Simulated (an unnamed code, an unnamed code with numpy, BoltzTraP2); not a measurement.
# Band extrema and thermoelectric coefficients of Li3SeF (invented, antiperovskite type), part 2 of 2

Aim: where do the bands of Li3SeF (invented, antiperovskite type) have their extrema, how heavy are electrons and holes, and what Seebeck coefficient follows?

unnamed code; DFT PBEsol, scalar-relativistic, plane waves, PAW.

So far, gap on the ground-state mesh (eV): step 2 (a first look on a coarse mesh) 2.14; step 3 (relaxing cell and atoms, k-mesh 6×6×6, smearing width 0.02 eV) 3.40; step 7 (k-mesh 6×6×6, smearing width 0.01 eV, other band count) 3.40.

### 8. Transport from the interpolated bands

Boltzmann transport with one relaxation time: doping only moves the chemical potential, and τ drops out of the Seebeck and Hall coefficients.

This step: DFT PBEsol, scalar-relativistic, plane waves, PAW (unnamed code with numpy post-processing).

This step gave:

```
hole density-of-states mass at 300 K     : 10.7 m_e, all valleys
electron density-of-states mass at 300 K : 0.479 m_e, all valleys; rough where light
gap used                                 : 3.401 eV
```

Rigid bands, constant relaxation time; rows that the mesh does not resolve are left out; x, y and z agree. Transport, by row, the first 40 of 48 rows:

| T (K) | doping (cm^-3, + holes) | mu - E_VBM (eV) | S x (uV/K) | sigma/tau x (1/(Ω m s)) | kappa_e/tau x (W/(m K s)) | S² sigma/tau x (W/(m K² s)) | R_H, B along z (cm³/C) | Lorenz number (1e-8 V²/K²) | conductivity mass (m_e) | minority/majority carriers | mean S with tau ~ 1/DOS (uV/K) |
| --- | --- | --- | --- | --- | --- | --- | --- | --- | --- | --- | --- |
| 300 | -1.00e21 | 3.955 | -37.2 | 4.76e19 | 3.47e14 | 6.57e10 | -0.00615 | 2.43 | 0.593 | 3.10e-67 | -8.7 |
| 300 | -3.00e20 | 3.724 | -33.7 | 1.54e19 | 1.13e14 | 1.75e10 | -0.0208 | 2.44 | 0.548 | 7.90e-63 | -17 |
| 300 | -1.00e20 | 3.561 | -63.8 | 5.61e18 | 3.83e13 | 2.28e10 | -0.0625 | 2.28 | 0.502 | 1.30e-59 | -37.3 |
| 300 | -3.00e19 | 3.466 | -126.4 | 1.76e18 | 1.08e13 | 2.81e10 | -0.208 | 2.05 | 0.481 | 1.70e-57 | -90.4 |
| 300 | -1.00e19 | 3.417 | -206.1 | 5.90e17 | 3.38e12 | 2.51e10 | -0.624 | 1.91 | 0.477 | 3.40e-56 | -167.5 |
| 300 | -3.00e18 | 3.378 | -304 | 1.77e17 | 9.85e11 | 1.64e10 | -2.08 | 1.85 | 0.477 | 5.10e-55 | -262.6 |
| 300 | -1.00e18 | 3.348 | -397 | 5.90e16 | 3.25e11 | 9.30e9 | -6.25 | 1.84 | 0.477 | 5.00e-54 | -354.5 |
| 300 | -1.00e17 | 3.287 | -594.6 | 5.90e15 | 3.24e10 | 2.09e9 | -62.6 | 1.83 | 0.477 | 5.20e-52 | -551.6 |
| 300 | 1.00e17 | 0.2347 | 996.3 | 9.58e14 | 4.43e9 | 9.51e8 | 49.2 | 1.54 | 2.94 | 5.30e-52 | 929.7 |
| 300 | 1.00e18 | 0.1752 | 797.9 | 9.58e15 | 4.43e10 | 6.10e9 | 4.92 | 1.54 | 2.94 | 5.30e-54 | 731.3 |
| 300 | 3.00e18 | 0.1467 | 703.3 | 2.87e16 | 1.33e11 | 1.42e10 | 1.64 | 1.54 | 2.94 | 5.80e-55 | 636.7 |
| 300 | 1.00e19 | 0.1156 | 599.6 | 9.57e16 | 4.43e11 | 3.44e10 | 0.492 | 1.54 | 2.94 | 5.30e-56 | 533.1 |
| 300 | 3.00e19 | 0.087 | 505.1 | 2.87e17 | 1.33e12 | 7.32e10 | 0.164 | 1.54 | 2.95 | 5.80e-57 | 438.7 |
| 300 | 1.00e20 | 0.0553 | 402.1 | 9.52e17 | 4.41e12 | 1.54e11 | 0.0491 | 1.55 | 2.96 | 5.10e-58 | 336.1 |
| 300 | 3.00e20 | 0.0254 | 309.3 | 2.82e18 | 1.31e13 | 2.70e11 | 0.0162 | 1.56 | 3 | 5.40e-59 | 244.3 |
| 300 | 1.00e21 | -0.0108 | 211.9 | 8.96e18 | 4.27e13 | 4.02e11 | 0.00474 | 1.59 | 3.15 | 4.00e-60 | 148.4 |
| 600 | -1.00e21 | 3.943 | -68.7 | 4.70e19 | 6.96e14 | 2.22e11 | -0.00615 | 2.47 | 0.599 | 2.50e-33 | -4.8 |
| 600 | -3.00e20 | 3.712 | -75.8 | 1.53e19 | 2.39e14 | 8.80e10 | -0.0208 | 2.61 | 0.552 | 7.40e-31 | -25.2 |
| 600 | -1.00e20 | 3.546 | -120.1 | 5.49e18 | 7.23e13 | 7.92e10 | -0.0625 | 2.2 | 0.513 | 5.50e-29 | -76.6 |
| 600 | -3.00e19 | 3.436 | -202.5 | 1.70e18 | 2.02e13 | 6.98e10 | -0.208 | 1.98 | 0.496 | 1.50e-27 | -154.8 |
| 600 | -1.00e19 | 3.364 | -290.6 | 5.73e17 | 6.55e12 | 4.84e10 | -0.625 | 1.9 | 0.492 | 1.80e-26 | -241.5 |
| 600 | -3.00e18 | 3.297 | -392 | 1.72e17 | 1.94e12 | 2.65e10 | -2.08 | 1.88 | 0.49 | 2.30e-25 | -342.4 |
| 600 | -1.00e18 | 3.239 | -486 | 5.75e16 | 6.44e11 | 1.36e10 | -6.25 | 1.87 | 0.49 | 2.10e-24 | -436.2 |
| 600 | -1.00e17 | 3.119 | -684.1 | 5.75e15 | 6.43e10 | 2.69e9 | -62.5 | 1.86 | 0.49 | 2.10e-22 | -634.2 |
| 600 | 1.00e17 | 0.5386 | 1078 | 6.20e14 | 3.73e9 | 7.20e8 | 42.9 | 1 | 4.54 | 2.10e-22 | 1026 |
| 600 | 1.00e18 | 0.4196 | 879.1 | 6.20e15 | 3.73e10 | 4.79e9 | 4.29 | 1 | 4.54 | 2.10e-24 | 827.3 |
| 600 | 3.00e18 | 0.3628 | 784.5 | 1.86e16 | 1.12e11 | 1.15e10 | 1.43 | 1 | 4.54 | 2.40e-25 | 732.7 |
| 600 | 1.00e19 | 0.3005 | 680.7 | 6.20e16 | 3.73e11 | 2.87e10 | 0.428 | 1 | 4.54 | 2.10e-26 | 628.9 |
| 600 | 3.00e19 | 0.2436 | 586.1 | 1.86e17 | 1.12e12 | 6.38e10 | 0.143 | 1 | 4.55 | 2.40e-27 | 534.3 |
| 600 | 1.00e20 | 0.1811 | 482.5 | 6.18e17 | 3.72e12 | 1.44e11 | 0.0426 | 1 | 4.56 | 2.10e-28 | 430.9 |
| 600 | 3.00e20 | 0.1235 | 388.2 | 1.84e18 | 1.11e13 | 2.77e11 | 0.0141 | 1.01 | 4.6 | 2.30e-29 | 337 |
| 600 | 1.00e21 | 0.0584 | 285.8 | 5.95e18 | 3.61e13 | 4.86e11 | 0.00406 | 1.01 | 4.74 | 2.00e-30 | 236 |
| 900 | -1.00e21 | 3.923 | -96.2 | 4.64e19 | 1.02e15 | 4.29e11 | -0.00616 | 2.45 | 0.608 | 7.20e-22 | -9.4 |
| 900 | -3.00e20 | 3.686 | -121.2 | 1.51e19 | 3.68e14 | 2.22e11 | -0.0208 | 2.71 | 0.56 | 5.10e-20 | -42.4 |
| 900 | -1.00e20 | 3.518 | -173.2 | 5.34e18 | 1.16e14 | 1.60e11 | -0.0626 | 2.41 | 0.528 | 1.30e-18 | -109 |
| 900 | -3.00e19 | 3.387 | -260.5 | 1.64e18 | 3.28e13 | 1.12e11 | -0.209 | 2.22 | 0.514 | 2.40e-17 | -198.3 |
| 900 | -1.00e19 | 3.291 | -350.4 | 5.53e17 | 1.07e13 | 6.79e10 | -0.626 | 2.16 | 0.51 | 2.50e-16 | -288.5 |
| 900 | -3.00e18 | 3.193 | -452.4 | 1.66e17 | 3.19e12 | 3.40e10 | -2.09 | 2.13 | 0.508 | 2.90e-15 | -390.6 |
| 900 | -1.00e18 | 3.107 | -546.6 | 5.55e16 | 1.06e12 | 1.66e10 | -6.26 | 2.13 | 0.508 | 2.70e-14 | -484.8 |
| 900 | -1.00e17 | 2.928 | -744.8 | 5.55e15 | 1.06e11 | 3.08e9 | -62.6 | 2.12 | 0.508 | 2.70e-12 | -683 |

Mean of the diagonal. Table of Seebeck coefficient by p-type doping:

| p-type doping (cm^-3) | 300 K (μV/K) | 600 K (μV/K) | 900 K (μV/K) |
| --- | --- | --- | --- |
| 1.0e17 | 996 | 1078 | 1109 |
| 1.0e18 | 798 | 879 | 910 |
| 3.0e18 | 703 | 784 | 816 |
| 1.0e19 | 600 | 681 | 712 |
| 3.0e19 | 505 | 586 | 617 |
| 1.0e20 | 402 | 482 | 514 |
| 3.0e20 | 309 | 388 | 419 |
| 1.0e21 | 212 | 286 | 315 |

The density of states has structure finer than the step of the table below, so its rows give means over 0.2 eV, whole bins alone (the curve runs from -1.5 to 4.9 eV). Peaks (eV: height): -1.42: 23.4, -1.30: 20.1, -0.14: 24.3, 4.70: 3.38.

The density of states by energy, zero at the valence-band maximum; means over each step:

| energy (eV) | density of states (states/eV/cell) |
| --- | --- |
| -1.4 | 14.1 |
| -1.2 | 9.88 |
| -1.0 | 5.95 |
| -0.8 | 0.0191 |
| -0.6 | 0.0702 |
| -0.4 | 8.24 |
| -0.2 | 18.3 |
| 0.0 | 3.41 |
| 0.2 | 0 |
| 0.4 | 0 |
| 0.6 | 0 |
| 0.8 | 0 |
| 1.0 | 0 |
| 1.2 | 0 |
| 1.4 | 0 |
| 1.6 | 0 |
| 1.8 | 0 |
| 2.0 | 0 |
| 2.2 | 0 |
| 2.4 | 0 |
| 2.6 | 0 |
| 2.8 | 0 |
| 3.0 | 0 |
| 3.2 | 0 |
| 3.4 | 0.0239 |
| 3.6 | 0.110 |
| 3.8 | 0.232 |
| 4.0 | 0.639 |
| 4.2 | 0.999 |
| 4.4 | 1.43 |
| 4.6 | 2.43 |
| 4.8 | 2.69 |

Settings: bands on 10×10×10 points, 416 star functions (5 a point), sums on 70×70×70; no shift of the gap.

The thermal density-of-states mass of electrons, 0.48 mₑ, agrees with 0.47 mₑ from the curvature and the valley count.

### 9. BoltzTraP2

BoltzTraP2 reads the same dense bands, as an independent check.

This step: DFT PBEsol, scalar-relativistic, plane waves, PAW; rigid bands, constant relaxation time (BoltzTraP2 26.3.1).

Command:

```console
$ btp2 -vv -n 4 interpolate -m 3 -e -0.2 -E 0.2 boltztrap.boltztrap
$ btp2 -vv -n 4 integrate interpolation.bt2 200:900:200
```

Run time: 2.5 s. Hardware: 4 threads of AMD EPYC 9R45, shared host; peak memory 0.56 GiB; 2.6 s of CPU time.

Resolved: 1.6 or more steps of the interpolation mesh to the thermal or Fermi wavevector, and some 400 points in the thermal shell; interpolated between the rows of .condtens and .halltens to the stated doping; x, y and z agree. Transport, by row, the first 40 of 48 rows:

| T (K) | doping (cm^-3, + holes) | mu - E_VBM (eV) | S x (uV/K) | sigma/tau x (1/(Ω m s)) | kappa_e/tau x (W/(m K s)) | R_H xyz, B along z (cm³/C) | resolved by the mesh |
| --- | --- | --- | --- | --- | --- | --- | --- |
| 200 | -1.00e21 | 3.958 | -24.2 | 5.00e19 | 2.36e14 | -0.00581 | no |
| 200 | -3.00e20 | 3.724 | -2.5 | 1.24e19 | 8.90e13 | -0.0261 | no |
| 200 | -1.00e20 | 3.563 | -52.2 | 4.78e18 | 3.17e13 | -0.0737 | no |
| 200 | -3.00e19 | 3.472 | -103.8 | 1.63e18 | 8.06e12 | -0.223 | no |
| 200 | -1.00e19 | 3.427 | -150.9 | 5.75e17 | 2.40e12 | -0.641 | no |
| 200 | -1.00e18 | 3.376 | -339.6 | 6.03e16 | 2.06e11 | -6.15 | no |
| 200 | 1.00e18 | 0.1036 | 741.7 | 1.11e16 | 3.84e10 | 5.09 | yes |
| 200 | 1.00e19 | 0.0638 | 543.6 | 1.11e17 | 3.86e11 | 0.508 | yes |
| 200 | 3.00e19 | 0.0446 | 449.4 | 3.32e17 | 1.16e12 | 0.169 | yes |
| 200 | 1.00e20 | 0.023 | 347.1 | 1.10e18 | 3.84e12 | 0.0505 | yes |
| 200 | 3.00e20 | 0.0017 | 256.4 | 3.27e18 | 1.15e13 | 0.0167 | yes |
| 200 | 1.00e21 | -0.0263 | 163.8 | 1.04e19 | 3.78e13 | 0.00492 | no |
| 400 | -1.00e21 | 3.953 | -50.5 | 4.83e19 | 4.45e14 | -0.00603 | no |
| 400 | -3.00e20 | 3.721 | -51.1 | 1.50e19 | 1.60e14 | -0.0213 | no |
| 400 | -1.00e20 | 3.557 | -87.6 | 5.55e18 | 5.01e13 | -0.0626 | no |
| 400 | -3.00e19 | 3.459 | -158.9 | 1.71e18 | 1.37e13 | -0.21 | no |
| 400 | -1.00e19 | 3.402 | -240.3 | 5.71e17 | 4.51e12 | -0.636 | no |
| 400 | -1.00e18 | 3.314 | -431.8 | 5.76e16 | 4.40e11 | -6.33 | no |
| 400 | 1.00e18 | 0.2531 | 834.6 | 8.19e15 | 4.42e10 | 4.8 | yes |
| 400 | 1.00e19 | 0.1737 | 636.3 | 8.19e16 | 4.42e11 | 0.479 | yes |
| 400 | 3.00e19 | 0.1357 | 541.7 | 2.45e17 | 1.33e12 | 0.16 | yes |
| 400 | 1.00e20 | 0.0938 | 438.4 | 8.14e17 | 4.41e12 | 0.0478 | yes |
| 400 | 3.00e20 | 0.0548 | 344.9 | 2.41e18 | 1.31e13 | 0.0158 | yes |
| 400 | 1.00e21 | 0.0094 | 245.1 | 7.72e18 | 4.24e13 | 0.0046 | yes |
| 600 | -1.00e21 | 3.943 | -69.8 | 4.71e19 | 6.88e14 | -0.00615 | no |
| 600 | -3.00e20 | 3.711 | -76.8 | 1.53e19 | 2.40e14 | -0.0208 | no |
| 600 | -1.00e20 | 3.546 | -121.7 | 5.52e18 | 7.18e13 | -0.0621 | no |
| 600 | -3.00e19 | 3.436 | -204.6 | 1.69e18 | 2.02e13 | -0.209 | yes |
| 600 | -1.00e19 | 3.364 | -292.3 | 5.66e17 | 6.58e12 | -0.63 | yes |
| 600 | -1.00e18 | 3.238 | -487.1 | 5.68e16 | 6.49e11 | -6.3 | no |
| 600 | 1.00e18 | 0.4196 | 879.1 | 6.21e15 | 3.75e10 | 4.31 | yes |
| 600 | 1.00e19 | 0.3005 | 680.7 | 6.21e16 | 3.75e11 | 0.43 | yes |
| 600 | 3.00e19 | 0.2436 | 586.1 | 1.86e17 | 1.12e12 | 0.143 | yes |
| 600 | 1.00e20 | 0.1811 | 482.5 | 6.18e17 | 3.74e12 | 0.0428 | yes |
| 600 | 3.00e20 | 0.1235 | 388.2 | 1.84e18 | 1.11e13 | 0.0141 | yes |
| 600 | 1.00e21 | 0.0585 | 285.9 | 5.96e18 | 3.63e13 | 0.00408 | yes |
| 800 | -1.00e21 | 3.93 | -87.8 | 4.65e19 | 9.19e14 | -0.00618 | yes |
| 800 | -3.00e20 | 3.695 | -105.9 | 1.52e19 | 3.26e14 | -0.0207 | no |
| 800 | -1.00e20 | 3.528 | -156.3 | 5.41e18 | 9.94e13 | -0.0622 | no |
| 800 | -3.00e19 | 3.405 | -243.4 | 1.66e18 | 2.80e13 | -0.208 | yes |

Where its mesh resolves the carriers it lies within 3 µV/K of the own sums, in the mean over directions.

### 10. A request that does not fit

In this try the input is made faulty on purpose, to show what that does.

An input tried on the way.

This step: DFT PBEsol, scalar-relativistic, plane waves, PAW (unnamed code).

File input.yaml:

```yaml
crystal:
  lattice:
    - [4.6837001709, 0.0, 0.0]
    - [0.0, 4.6837001709, 0.0]
    - [0.0, 0.0, 4.6837001709]
  atoms:
    - { symbol: F, position: [0.0, 0.0, 0.0] }
    - { symbol: Se, position: [0.5, 0.5, 0.5] }
    - { symbol: Li, position: [0.5, 0.5, 0.0] }
    - { symbol: Li, position: [0.5, 0.0, 0.5] }
    - { symbol: Li, position: [0.0, 0.5, 0.5] }
kpoints:
  mp_grid: { grid: [6, 6, 6] }
hamiltonian:
  xc: pbesol
scf:
  occupations: { method: fixed }
output:
  forces: true
  stress: true
  eigenvalues: true
phonons:
  method: dfpt
  qpoints: [[0, 0, 0]]
  electron_phonon_deformation_potentials: { window_half_width: 1.0 }
```

Command:

```console
$ dft run input.yaml --threads 4 --pin off --max-ram 9216MiB --backend cpu --events-out ev --progress --plain --runs-dir out
```

The job ended after 0.02 s (4 threads; peak memory 0.043 GiB).

The program refused the input before any cycle.

The program's message: “Error: phonons.electron_phonon_deformation_potentials: without scf.occupations: <smearing|tetrahedron|explicit> — under fixed occupations the pass over k and k+q converges the filled bands alone, so t …”

The fault put into the input: the export needs empty bands converged at k and k + q, which fixed occupations do not give.

### 11. Outcome

```json
{
  "gap": "3.401 eV, indirect",
  "valence-band maximum": "M",
  "conduction-band minimum": "Γ",
  "electron masses (mₑ)": "0.468, 0.468, 0.468",
  "hole valleys": "3",
  "hole masses along [100], from the top branch down (mₑ)": "2.34, 2.34",
  "hole masses along [111], from the top branch down (mₑ)": "4.32, 1.32",
  "Seebeck coefficient at 300 K, n-type 1e19 cm⁻³ (x, y, z)": "-206, -206, -206 µV/K",
  "Seebeck coefficient at 300 K, p-type 1e19 cm⁻³ (x, y, z)": "600, 600, 600 µV/K"
}
```

What this shows: Li3SeF (invented, antiperovskite type) has an indirect gap of 3.40 eV at this level, from M to Γ, with conductivity masses of 0.47 mₑ (from the curvature) for electrons and 2.9 mₑ (thermal average) for holes. The conduction valley is nearly isotropic. The valence top is 2-fold degenerate, so holes have several branches whose masses depend on direction. At 1e20 cm⁻³ and 300 K the power factor over τ is larger for holes, by a factor of 6.8; equal relaxation times are assumed, which favours heavy bands. BoltzTraP2 and the finer own interpolation differ by 0 µV/K in the median over 8 shared points, 2 at most. Between 1e17 and 1e18 cm⁻³ the Seebeck coefficient of holes falls by 198 µV/K, the (k/e) ln 10 = 198 µV/K a decade of a non-degenerate gas. At 300 K and 1e18 cm⁻³ the holes give a Lorenz number of 1.54e-8 V²/K², against 1.86e-8 for one parabolic band: bands that are flat along one direction or narrow against kT pull it down (1.49e-8 in two dimensions). Holes in wide-gap halides tend to trap themselves and hop, and such crystals are hard to dope, so the p-type rows are formal. Semilocal functionals usually give gaps that are too small, and light masses that are too light along with them. Spin–orbit coupling is left out, which can shift and split bands of the heavier elements. The structure was built on a prototype and is not known to exist; its stability against other structures was not tested. A zone-centre mode is imaginary: this structure is unstable and would distort. Heavy hole masses rest on level differences of a few meV, which the changing plane-wave count disturbs at this cutoff; they can be off by a quarter.

[Launcher and loader lines and one remark on files are left out of these logs.]

[Logs are printed without paths, hosts, clocks, repeated set-up lines and the standing remarks that a program may print on its own settings, such as how far it seeks lower states.]

[Hosts, paths, dates, database ids (printed as entryN), source tags and the programs' standing remarks are cut or masked in the printed files.]
